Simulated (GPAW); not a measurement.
## CN in line between two Rh chains: current against bias, fitted and tested on a withheld row

System: CN in line between two Rh chains, 16 Rh, 1 C and 1 N in the cell. Cell as run: a = 9.000, b = 9.000, c = 39.187 Å, angles 90.0, 90.0, 90.0°, 18 atoms. From the study “Ballistic transport through CN in line between two Rh chains, from relaxation to T(E)”.

Method: GPAW LCAO, PAW setups; relaxation of the junction within the symmetry of its start, lead ends held; GPAW LCAO, PAW setups; Landauer transmission from Green's functions with principal layers (ASE), zero bias (GPAW 26.7.0). Settings shared by all rows: DZP basis, PBE, grid spacing 0.18 Å, smearing width 0.1 eV, energies (-2, 2, 0.025) eV, broadening 0.0001 eV, 1×1×2 SCF mesh, 10 k-points along the leads, period 11.5 Å, temperature 300 K. The leads kept an estimated spacing and the cell its length, so the junction may be under some tension or compression. The geometry comes from the orbital basis, which tends to overbind, and kept the symmetry of the start, so a structure of lower symmetry may lie lower. The run had no spin polarisation, so a magnetic state, which chains and small molecules with open shells often have, wasn't tested. The currents use the zero-bias T(E) throughout, which holds only while the bias is small against the distance to the nearest feature.

Current through one cell, from the zero-bias transmission. not self-consistent under bias; the bias window is split evenly.

Results; the value marked ? is withheld:

```csv
bias (V),current (μA)
0.1,13.1
0.2,26.2
0.5,65.1
1,?
1.5,184.7
2,233.2
```

Choose a law, fit it, and give the withheld current (bias = 1 V).

**Law.** With a transmission fixed at zero bias and a window split evenly, the current is odd in the bias: the first term is the conductance and the next ones follow the change of the transmission across the window. In symbols, I = c1 V + c3 V³ + c5 V⁵, with current in μA.

**Fit.** Least squares on 5 rows gives c1 = 131.067, c3 = -3.4098 and c5 = -0.051736.

```
bias (V)  computed     fit  computed − fit
     0.1      13.1   13.10            0.00
     0.2      26.2   26.19            0.01
     0.5      65.1   65.11           -0.01
     1.5     184.7  184.70            0.00
       2     233.2  233.20            0.00
```

In this fit the linear term is a conductance of 1.69 G₀ (G₀ = 77.48 μS).

**Prediction.** At bias = 1 V the law predicts 127.61 μA. The computed value is 127.4 μA, 0.21 below the prediction (0.2 % of it). The row lies between fitted rows, so this is an interpolation.

Run time: 8.5 min on 1 thread of Arm Neoverse V1, shared host (GPAW, transmission, PBE, LCAO, Rh16CN, 18 atoms, k-mesh 1×1×2, basis dzp, transverse mesh 1×1).

[Logs are printed without paths, hosts, clocks, repeated set-up lines and the standing remarks that a program may print on its own settings, such as how far it seeks lower states.]

[Hosts, paths, dates, database ids (printed as entryN), source tags and the programs' standing remarks are cut or masked in the printed files.]
